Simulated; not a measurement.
## 1T-MnSeTe monolayer: dipole of the cell against applied field, fitted and tested on a withheld row

System: 1T-MnSeTe monolayer, 1 Te, 1 Mn and 1 Se in the cell. Cell as run: a = 3.546, b = 3.546, c = 21.029 Å, angles 90.0, 90.0, 120.0°, 3 atoms. From the study “1T-MnSeTe monolayer in a perpendicular field”.

Method: plane-wave DFT, LDA+U, built-in PAW; response to a field along the normal, atoms held. There is no gap over 0.03 eV, with or without the field. Spin-orbit coupling is left out, which matters for the bands of elements this heavy.

The table, with one value held back:

| applied field (V/Å) | dipole of the cell (e·Å) |
| --- | --- |
| -0.05 | -0.0566 |
| 0 | -0.0398 |
| 0.05 | ? |
| 0.1 | -0.0063 |
| 0.2 | 0.0273 |
| 0.3 | 0.0610 |

**Question.** Choose a law, fit it, and give the withheld dipole of the cell (applied field = 0.05 V/Å).

**Law.** In a weak field the induced dipole is proportional to the field, so the points should lie on a straight line whose intercept is the permanent dipole. In symbols, p = c0 + c1 F, with dipole of the cell in e·Å.

**Fit.** Least squares on 5 rows: the means are 0.11 for F and -0.00288 for the value; the sums about the means are Sxx = 0.082 and Sxy = 0.027544. So c1 = Sxy/Sxx = 0.335902 and c0 = -0.00288 − c1 × 0.11 = -0.039829.

| applied field (V/Å) | computed | fit | computed − fit |
| --- | --- | --- | --- |
| -0.05 | -0.0566 | -0.05662 | 0.00002 |
| 0 | -0.0398 | -0.03983 | 0.00003 |
| 0.1 | -0.0063 | -0.00624 | -0.00006 |
| 0.2 | 0.0273 | 0.02735 | -0.00005 |
| 0.3 | 0.0610 | 0.06094 | 0.00006 |

The slope, 0.336 e Å²/V, is the response of the cell; times 14.40 eV Å it is a polarisability volume α of 4.84 Å³. Over the cell's area of 10.89 Å², 4πα/A = 5.58 Å, which in a slab model is d (1 − 1/ε).

**Prediction.** At applied field = 0.05 V/Å the law predicts -0.02303 e·Å. The computed value is -0.0230 e·Å, within one unit of its last digit of the prediction. The row lies between fitted rows, so this is an interpolation. The miss is of the size of the rounding of the printed values.

Wall times in the study that this comes from, which may hold more runs than are used here (LDA+U, spin-polarised, MnTeSe, 3 atoms, k-mesh 18×18×1, cutoff 420 eV), all on 4 threads of Arm Neoverse V1, shared host:

| run | runs | wall time |
| --- | --- | --- |
| SCF, bands and DOS | 2 | 47 to 49 s each |
| SCF and bands | 4 | 38 to 40 s each |

[Hosts, paths, dates, database ids (printed as entryN), source tags and the programs' standing remarks are cut or masked in the printed files.]

[Maps of the electrostatic potential energy from the program leave out the sawtooth potential of an applied field or a dipole correction, so their vacuum need not be flat; planar profiles and work functions include it.]
